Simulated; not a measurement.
Entries from a set of simulations; values are calculated unless marked as measured.

## λ, α²F and ρ(T) of AgAu in the L11 ordering

It takes space group R-3m (No. 166, trigonal). Conventional cell: a = 2.851 Å, b = 2.851 Å, c = 13.873 Å, α = 90.00°, β = 90.00°, γ = 120.00°. Nearest to Ag lie 6 Au at 2.84 Å and 6 Ag at 2.85 Å. Nearest to Au lie 6 Ag at 2.84 Å and 6 Au at 2.85 Å. Farther neighbours are not listed.

- method: DFT LDA, scalar-relativistic, plane waves, PAW
- program: unnamed code
- settings of one run: cutoff 420 eV, 6×6×6 k-mesh, Methfessel-Paxton occupations, smearing width 0.2 eV, 12×12×12 scattering mesh, electron occupations off, 2×2×2 q-mesh
- cost: 9 runs, 26 min in all on 4 threads of Arm Neoverse V2, shared host (the runs of this entry)
- notes: The structure was built from a prototype and need not be the compound’s stable phase. The program’s warnings: eigensolver not converged. The resistivity is not converged: the component that moves most changes by 11 % between the two finest meshes at 300 K. No spin–orbit coupling, which matters for Au. The structure is a hand-built model. In the run quoted no mode is imaginary at the wavevectors of the 2×2×2 mesh; another run of the session found or stopped at an imaginary mode. Only scattering by harmonic phonons counts; impurities, grain boundaries and thermal expansion are left out. The structure was built by hand as an ordered model, and its stability against other phases was not tested.
- run: LDA, q 2×2×2, k 6×6×6, scattering 12×12×12
- coupling constant λ: 0.158
- log mean phonon energy ħω_log: 10.1 meV
- states at the Fermi level: 0.274 states/eV/spin/cell
- resistivity at 300 K, principal values: 2.28, 2.28, 2.45 μΩ cm
- Drude plasma energy: 8.99 eV
- resistivity times mean free path: 8.32 × 10⁻¹⁶ Ω m²
- Hall coefficient at 300 K: -5.3 × 10⁻¹¹ m³/C
- change between its two finest scattering meshes: λ 8 %, resistivity at 300 K 11 %
- time of that run: 72 s

On the last rung that gave a resistivity at the base settings (q 2×2×2, k 6×6×6, scattering 12×12×12), AgAu in the L11 ordering has λ = 0.16 and a phonon-limited resistivity of 2.34 μΩ cm at 300 K. The coupling constant from the curve is λ = 0.16; modes below 10.3 meV give half.

[Hosts, paths, dates, database ids (printed as entryN), source tags and the programs' standing remarks are cut or masked in the printed files.]
